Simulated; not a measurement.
# Equilibrium shape of a small fcc nickel crystal and its Gibbs–Thomson shift

Nickel catalysts are used as small particles. The faces a particle shows decide which surface sites are on offer, and its excess chemical potential drives the growth of large particles at the expense of small ones. Given the energies of the (100), (110) and (111) faces, we ask which of them bound the equilibrium crystal, how they share its area, and how far the chemical potential rises at a chosen size.

## Wulff's rule and the chemical potential

Let face i have area Aᵢ, surface energy γᵢ and distance hᵢ from the centre. We take the γᵢ as independent of size and give edges and corners no energy of their own. The crystal is a set of pyramids with their tips at the centre, so

V = ⅓ Σ hᵢAᵢ

Moving the faces outward by dhᵢ adds the volume dV = Σ Aᵢdhᵢ. Differentiating the first expression and using the second gives

Σ hᵢdAᵢ = 2 dV

The surface energy Σ γᵢAᵢ is stationary at fixed volume when Σ γᵢdAᵢ = λ dV, with λ a Lagrange multiplier. Both relations hold for every displacement of the faces if

γᵢ = λhᵢ/2

This is Wulff's rule: distances from the centre are proportional to surface energies. The multiplier is the surface energy gained per unit of added volume. Multiplied by the volume Ω of an atom, it is the Gibbs–Thomson shift, the same for every face:

Δμ = 2γᵢΩ/hᵢ

A face appears only if its plane cuts the body bounded by the others.

## The input

| quantity | symbol | value | unit | origin |
| --- | --- | --- | --- | --- |
| surface energy of (100), intercept of E(N) over unrelaxed slabs | γ_100 | 2.28 | J/m² | computed [1] |
| surface energy of (110), intercept of E(N) over unrelaxed slabs | γ_110 | 2.36 | J/m² | computed [1] |
| surface energy of (111), intercept of E(N) over unrelaxed slabs | γ_111 | 1.95 | J/m² | computed [1] |
| volume an atom | Ω | 10.9 | Å³ | from the measured lattice constant |
| distance of the (111) faces from the centre | h | 8 | nm | chosen condition |
| temperature | T | 800 | K | chosen condition |

[1] Computed: unnamed code, plane-wave DFT, PBE, built-in PAW.

Constants: e = 1.6022×10⁻¹⁹ C; k_B = 8.6173×10⁻⁵ eV/K.

The energy of a slab of N layers is a straight line in N. Its intercept, divided by the area of the two faces, is γ. Each line was drawn through the four thickest slabs of its series, because the faces of thinner ones still interact. The slabs were clean and unrelaxed.

## Which faces appear

With h the distance of the (111) faces, the other distances in units of h are

r = γ₁₀₀/γ₁₁₁ = 2.28/1.95 = 1.169

q = γ₁₁₀/γ₁₁₁ = 2.36/1.95 = 1.210

The eight {111} planes alone form an octahedron with corners at √3 h along ⟨100⟩ and edge midpoints at √(3/2) h along ⟨110⟩. Since r is less than √3, the (100) planes cut the corners. Since q is less than √(3/2), the (110) planes cut the edges, but only by about 1 %. We first leave them out.

## The body with two kinds of face

Each (100) plane removes a pyramid of height t, in units of h:

t = √3 − r = √3 − 1.169 = 0.563

The cut leaves a square of area 2t² and takes a triangle of side √2 t from each of the four adjoining (111) faces, whose full side is √6. In units of h², the six squares and the eight trimmed triangles have the areas

A₁₀₀ = 6 × 2 × 0.563² = 3.80

A₁₁₁ = 8 × (√3/4) × (6 − 3 × 2 × 0.563²) = 14.20

The share of (100) and the mean surface energy follow:

x₁₀₀ = 100 × 3.80/(3.80 + 14.20) = 21.1 %

γ̄ = (3.80 × 2.28 + 14.20 × 1.95)/18.00 = 36.35/18.00 = 2.02 J/m²

The share is sensitive to r. Because t is only about half of r, a rise of 1 % in r lowers t by about 2 % and A₁₀₀ by about 4 %, which costs (100) about one percentage point of the total area.

## All three families

For the full shape we place eight {111} planes at h, six {100} planes at rh and twelve {110} planes at qh. We find the meeting point of every three planes, keep the points that lie outside none of the others, and sum the area of the polygon these points form on each plane.

Shares of area in the full construction (numerical Wulff construction):

| face | share (%) |
| --- | --- |
| (111) | 76.4 |
| (100) | 21.2 |
| (110) | 2.44 |

All three families therefore appear, with (110) as narrow strips along the former edges. The width of a strip is proportional to the depth of the cut, √(3/2) − q, so lowering q by 1 % nearly doubles the strips' area, while raising it by little more than 1 % removes them.

## The rise in chemical potential

For (111) faces 8 nm from the centre,

Δμ = 2γ₁₁₁Ω/h

Δμ = 2 × 1.95 J/m² × 10.9×10⁻³⁰ m³ / (8×10⁻⁹ m × 1.6022×10⁻¹⁹ J/eV) = 0.0332 eV = 33.2 meV

The strips do not alter this value, since h and γ₁₁₁ stay the same. At 800 K, the vapour pressure, or the solubility in a dilute solution, is raised over that of a large crystal by the factor

p/p∞ = exp(Δμ/k_BT) = exp[0.0332/(8.6173×10⁻⁵ × 800)] = 1.62

Halving h doubles Δμ and squares this factor.

## The ratio from broken bonds

If the binding energy of an atom goes as the square root of its number of neighbours, geometry alone predicts γ₁₀₀/γ₁₁₁. An atom has 12 neighbours in the bulk, 8 in a (100) face and 9 in a (111) face. It occupies a²/2 of a (100) face and √3a²/4 of a (111) face, where a is the lattice constant. Hence

r_bb = [1 − √(8/12)]/[1 − √(9/12)] × √3/2 = 1.19

## What the comparison supports

| quantity | estimate | reference | unit | estimate less reference |
| --- | --- | --- | --- | --- |
| share of (100) | 21.1 | 21.2 (a) | % | −0.10 |
| mean surface energy | 2.02 | 2.03 (a) | J/m² | −0.010 (−0.5 %) |
| ratio of (100) to (111), broken bonds | 1.19 | 1.17 (b) | – | +0.020 (+1.7 %) |

(a) Numerical Wulff construction with all three families of faces and the same energies.

(b) Full calculation: the ratio of the slab values in the data.

The (100) share lies 0.10 percentage points below the full construction and the mean energy 0.5 % below it. The mean is low because the simple body has (111) area where the costlier (110) strips belong. Both constructions use the same surface energies, so this tests only the omission of (110). The (100) share is a lenient test of that: the strips run between (111) faces and touch the (100) squares only at their corners. The omission shows in the (111) share, which is about 79 % in the simple body and 76.4 % in the full one.

The broken-bond ratio is 1.7 % above the slab ratio. A plain count of lost neighbours, 4 against 3, gives (4/3) × √3/2 = 2/√3, about 1 % below it. The closeness therefore comes mainly from the geometry of the faces and is no evidence for the square root in particular.

For a real nickel particle, the surface energies are the weaker part. Relaxation lowers the energies of the open faces by some per cent relative to (111), which argues for more (100) and (110) than found here. Against this, higher-index faces may take the place of the narrow strips, heat reduces the anisotropy, and adsorbates can reorder the faces. The predominance of (111) on a clean particle is thus much safer than the exact shares or the presence of (110).

The Gibbs–Thomson shift depends on the absolute energy, which PBE puts too low; the ratios that set the shape are more reliable. As an illustration, a γ₁₁₁ higher by 15 % would raise Δμ by about 5 meV and the pressure factor by about 7 %. The fall of the surface free energy on heating to 800 K works the other way. At 8 nm edge and corner atoms matter little; at a few nanometres they add to the energy, and on a support the contact also truncates the shape.

Measured cost of this study's runs, whether or not they are used above (SCF, PBE, spin-polarised, Ni, 1 to 13 atoms, cutoff 420 eV), on shared hosts:

| k-mesh | hardware | runs | wall time |
| --- | --- | --- | --- |
| 12×16×1 to 19×19×1 | 4 threads of Arm Neoverse N1 | 18 | 14 s to 16 min each |
| 16×16×1 | 4 threads of Intel Xeon 6975P-C (Granite Rapids) | 9 | 11 s to 5.1 min each |
